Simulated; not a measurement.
## Ta(100) with 4 layers of random Ta-Rh, 2x2: scattering by chemical disorder

Wanted: resistance against the alloy's length, first Ta(100) with 4 layers of random Ta-Rh, 2x2.

Method: plane-wave DFT, PBE, PAW files; ballistic transport by layer matching (Landauer), zero bias; PAW set soft_1.

Report form: the programs' logs are mostly left out.

## Step 1: Set-up

The cell holds 56 atoms: 44 Ta and 12 Rh. Its edges and angles: a = 6.605 Å, b = 6.605 Å, c = 23.118 Å, α = 90.0°, β = 90.0°, γ = 90.0°. It derives from Ta. Regions: lead, 40 atoms (40 Ta); scattering region, 16 atoms (12 Rh and 4 Ta). The structure is stacked along c, and the current runs across the ab planes.

## Step 2: With 4 alloy layers

In 4 layers a share of 0.75 of the sites is given to Rh at random. The layers about the cell's end stay perfect and serve as the lead. Energies from -0.05 to 0.05 eV in steps of 0.05 eV are too few for the program's thermal sum, so it prints no conductance; for a metal the transmission near the Fermi level serves, at a fraction of the cost.

The input, input.yaml:

```yaml
crystal:
  lattice:
    - [6.60512, 0.0, 0.0]
    - [0.0, 6.60512, 0.0]
    - [0.0, 0.0, 23.11792]
  atoms:
    - { symbol: Ta, position: [0.0, 0.0, 0.0357142857] }
    - { symbol: Ta, position: [0.0, 0.5, 0.0357142857] }
    - { symbol: Ta, position: [0.5, 0.0, 0.0357142857] }
    - { symbol: Ta, position: [0.5, 0.5, 0.0357142857] }
    - { symbol: Ta, position: [0.25, 0.25, 0.1071428571] }
    - { symbol: Ta, position: [0.25, 0.75, 0.1071428571] }
    - { symbol: Ta, position: [0.75, 0.25, 0.1071428571] }
    - { symbol: Ta, position: [0.75, 0.75, 0.1071428571] }
[... 44 atom lines left out ...]
    - { symbol: Ta, position: [0.25, 0.25, 0.9642857143] }
    - { symbol: Ta, position: [0.25, 0.75, 0.9642857143] }
    - { symbol: Ta, position: [0.75, 0.25, 0.9642857143] }
    - { symbol: Ta, position: [0.75, 0.75, 0.9642857143] }
kpoints:
  mp_grid: { grid: [4, 4, 1] }
hamiltonian:
  xc: pbe
  pseudopotentials: { kind: paw, paw: { folder: soft_1 } }
scf:
  occupations: { method: fermi_dirac, width: 0.1 }
output:
  transmission: { leads: [[0, 4]], kmesh: [8, 8], e_range: [-0.05, 0.05], de: 0.05 }
  write_potential: true
  write_density: true
  volumetric_format: npy
```

On the command line:

```
> dft run input.yaml --threads 4 --pin off --max-ram 15360MiB --backend cpu --events-out ev --progress --plain --runs-dir out
```

Wall time 9.1 min (4 threads of Arm Neoverse V2, shared host); peak memory 8.8 GiB.

Numbers from this step:

```
free energy                                    : -513900.5408 eV
energy at zero smearing                        : -513899.3470 eV
Fermi energy                                   : 18.09 eV
cell area                                      : 43.63 Å²
transmission per spin nearest the Fermi level  : 3.250
open channels per spin nearest the Fermi level : 10.48
step of the lead's potential                   : 14.2 meV
```

Per spin. Table of transmission, zone mean by energy, zero at the Fermi level:

```tsv
energy (eV)	transmission, zone mean
-0.0500	3.29
0.0000	3.25
0.0500	3.20
```

Per spin. Table of open channels, zone mean, lead by energy, zero at the Fermi level:

```tsv
energy (eV)	open channels, zone mean, lead
-0.0500	10.3
0.0000	10.5
0.0500	10.2
```

Transmission over k1 and k2. At 0.0000 eV from the Fermi level.

Ten even steps from '_' (1.68) to '@' (4.54):
```
::____++++++::::
..__**@@##%%@@::
++++@@%%@@@@%%++
==++##@@@@@@##++
++++%%@@@@%%@@++
..::@@%%##@@**__
::::::++++++____
..::..++==++..::
```
Columns: k1 (b1) from -0.5 to 0.375; rows upwards: k2 (b2) from -0.5 to 0.375.

Open channels over k1 and k2. At 0.0000 eV from the Fermi level.

Values, 8 rows by 8 columns:
```
 6.0  4.0  9.0 12.0 12.0 12.0  9.0  4.0
 8.0  9.0 13.0 14.0 14.0 14.0 13.0  9.0
10.0 12.0 14.0 11.0 11.0 11.0 14.0 12.0
10.0 12.0 14.0 11.0 11.0 11.0 14.0 12.0
10.0 12.0 14.0 11.0 11.0 11.0 14.0 12.0
 8.0  9.0 13.0 14.0 14.0 14.0 13.0  9.0
 6.0  4.0  9.0 12.0 12.0 12.0  9.0  4.0
 4.0  6.0  8.0 10.0 10.0 10.0  8.0  6.0
```
Columns: k1 (b1) from -0.5 to 0.375; rows upwards: k2 (b2) from -0.5 to 0.375.

Over the solved energies the transmission per spin lies between 3.20 and 3.29, out of 10.3 channels of the lead on average (up to 10.5).

## Step 3: With 8 alloy layers

In 8 layers a share of 0.75 of the sites is given to Rh at random. A fresh draw is used; the growth of the resistance with length is what counts.

System of this step: Ta(100) with 8 layers of random Ta-Rh, 2x2. The cell holds 72 atoms: 48 Ta and 24 Rh. Cell: a = 6.605 Å, b = 6.605 Å, c = 29.723 Å, α = 90.0°, β = 90.0°, γ = 90.0°. It derives from Ta. Regions: lead, 40 atoms (40 Ta); scattering region, 32 atoms (8 Ta and 24 Rh). The structure is stacked along c, and the current runs across the ab planes.

The input, input.yaml:

```yaml
crystal:
  lattice:
    - [6.60512, 0.0, 0.0]
    - [0.0, 6.60512, 0.0]
    - [0.0, 0.0, 29.72304]
  atoms:
    - { symbol: Ta, position: [0.0, 0.0, 0.0277777778] }
    - { symbol: Ta, position: [0.0, 0.5, 0.0277777778] }
    - { symbol: Ta, position: [0.5, 0.0, 0.0277777778] }
    - { symbol: Ta, position: [0.5, 0.5, 0.0277777778] }
    - { symbol: Ta, position: [0.25, 0.25, 0.0833333333] }
    - { symbol: Ta, position: [0.25, 0.75, 0.0833333333] }
    - { symbol: Ta, position: [0.75, 0.25, 0.0833333333] }
    - { symbol: Ta, position: [0.75, 0.75, 0.0833333333] }
[... 60 atom lines left out ...]
    - { symbol: Ta, position: [0.25, 0.25, 0.9722222222] }
    - { symbol: Ta, position: [0.25, 0.75, 0.9722222222] }
    - { symbol: Ta, position: [0.75, 0.25, 0.9722222222] }
    - { symbol: Ta, position: [0.75, 0.75, 0.9722222222] }
kpoints:
  mp_grid: { grid: [4, 4, 1] }
hamiltonian:
  xc: pbe
  pseudopotentials: { kind: paw, paw: { folder: soft_1 } }
scf:
  occupations: { method: fermi_dirac, width: 0.1 }
output:
  transmission: { leads: [[0, 4]], kmesh: [8, 8], e_range: [-0.05, 0.05], de: 0.05 }
  write_potential: true
  write_density: true
  volumetric_format: npy
```

Run time: 24 min. Hardware: 4 threads; peak memory 9 GiB.

This step gave:

- free energy: -630466.2499 eV
- energy at zero smearing: -630464.6390 eV
- Fermi energy: 17.76 eV
- transmission per spin nearest the Fermi level: 2.046
- step of the lead's potential: 14.6 meV

Per spin. The transmission, zone mean by energy, zero at the Fermi level:

```tsv
energy (eV)	transmission, zone mean
-0.0500	2.08
0.0000	2.05
0.0500	2.04
```

Over the solved energies the transmission per spin lies between 2.04 and 2.08, out of 10.3 channels of the lead on average (up to 10.5).

## Step 4: With 12 alloy layers

In 12 layers a share of 0.75 of the sites is given to Rh at random. A fresh draw is used; the growth of the resistance with length is what counts.

System of this step: Ta(100) with 12 layers of random Ta-Rh, 2x2. The cell holds 88 atoms: 52 Ta and 36 Rh. Cell: a = 6.605 Å, b = 6.605 Å, c = 36.328 Å, α = 90.0°, β = 90.0°, γ = 90.0°. It derives from Ta. Regions: lead, 40 atoms (40 Ta); scattering region, 48 atoms (36 Rh and 12 Ta). The structure is stacked along c, and the current runs across the ab planes.

The input, input.yaml:

```yaml
crystal:
  lattice:
    - [6.60512, 0.0, 0.0]
    - [0.0, 6.60512, 0.0]
    - [0.0, 0.0, 36.32816]
  atoms:
    - { symbol: Ta, position: [0.0, 0.0, 0.0227272727] }
    - { symbol: Ta, position: [0.0, 0.5, 0.0227272727] }
    - { symbol: Ta, position: [0.5, 0.0, 0.0227272727] }
    - { symbol: Ta, position: [0.5, 0.5, 0.0227272727] }
    - { symbol: Ta, position: [0.25, 0.25, 0.0681818182] }
    - { symbol: Ta, position: [0.25, 0.75, 0.0681818182] }
    - { symbol: Ta, position: [0.75, 0.25, 0.0681818182] }
    - { symbol: Ta, position: [0.75, 0.75, 0.0681818182] }
[... 76 atom lines left out ...]
    - { symbol: Ta, position: [0.25, 0.25, 0.9772727273] }
    - { symbol: Ta, position: [0.25, 0.75, 0.9772727273] }
    - { symbol: Ta, position: [0.75, 0.25, 0.9772727273] }
    - { symbol: Ta, position: [0.75, 0.75, 0.9772727273] }
kpoints:
  mp_grid: { grid: [4, 4, 1] }
hamiltonian:
  xc: pbe
  pseudopotentials: { kind: paw, paw: { folder: soft_1 } }
scf:
  occupations: { method: fermi_dirac, width: 0.1 }
output:
  transmission: { leads: [[0, 4]], kmesh: [8, 8], e_range: [-0.05, 0.05], de: 0.05 }
  write_potential: true
  write_density: true
  volumetric_format: npy
```

Run time: 36 min. Hardware: 4 threads; peak memory 9.7 GiB; 2.1 h of CPU time.

This step gave:

```yaml
free_energy: -747032.8592 eV
energy_at_zero_smearing: -747030.7739 eV
fermi_energy: 17.57 eV
transmission_per_spin_nearest_the_fermi_level: 1.692
step_of_the_lead_s_potential: 17.8 meV
```

Per spin. Transmission, zone mean against energy, zero at the Fermi level:

```tsv
energy (eV)	transmission, zone mean
-0.0500	1.65
0.0000	1.69
0.0500	1.68
```

Over the solved energies the transmission per spin lies between 1.65 and 1.69, out of 10.3 channels of the lead on average (up to 10.5).

## Step 5: The fit

This step: plane-wave DFT, PBE, PAW files; ballistic transport by layer matching (Landauer), zero bias; residual resistivity from the slope of the area resistance, atoms on the host's lattice; PAW set soft_1.

Numbers from this step:

```yaml
resistivity: 123.0 µΩ cm
intercept: 0.4416 fΩ m²
scatter_about_the_fit: 0.08966 fΩ m²
```

Resistance, by row:

```tsv
run	length (Å)	T	channels N	RA (fΩ m²)
n4	6.605	3.244	10.34	1.191
n8	13.21	2.056	10.34	2.194
n12	19.82	1.675	10.34	2.816
```

Table of area resistance by length of the alloy:

```tsv
length of the alloy (Å)	area resistance (fΩ m²)
6.61	1.19
13.21	2.19
19.82	2.82
```

The area resistance goes from 1.2 to 2.8 fΩ m² between 6.6 and 19.8 Å, a slope of 123 µΩ cm.

By hand from the end points: (2.816 − 1.191) fΩ m² / (19.82 − 6.61) Å = 123 µΩ cm, since 1 fΩ m² per Å is 1000 µΩ cm.

## Step 6: Results

```yaml
resistivity_from_the_slope: 123 µΩ cm
area_resistance_over_6p61_a: 1.19 fΩ m²
area_resistance_over_13p2_a: 2.19 fΩ m²
area_resistance_over_19p8_a: 2.82 fΩ m²
```

The slope gives 123 µΩ cm. The points scatter by 0.090 fΩ m² about the line, with one random draw a length in a 2x2 cell, so the slope is a rough value. Read with a model of isotropic scattering on a spherical Fermi surface and the lead's 1.8×10¹⁵ S/m², this slope means a mean free path near 3.3 Å (a rough figure, since the alloy's own channel count differs); over these lengths the model's slope is within 3 % of its bulk resistivity, though a free path of a few ångströms strains the picture. The atoms sit on the host's lattice, so scattering by size misfit is left out. With 75 % of Rh, whose own structure is another, this is a hypothetical phase. Spin-orbit coupling is left out, which matters for Ta.

[Logs are printed without paths, hosts, clocks, repeated set-up lines and the standing remarks that a program may print on its own settings, such as how far it seeks lower states.]

[Hosts, paths, dates, database ids (printed as entryN), source tags and the programs' standing remarks are cut or masked in the printed files.]
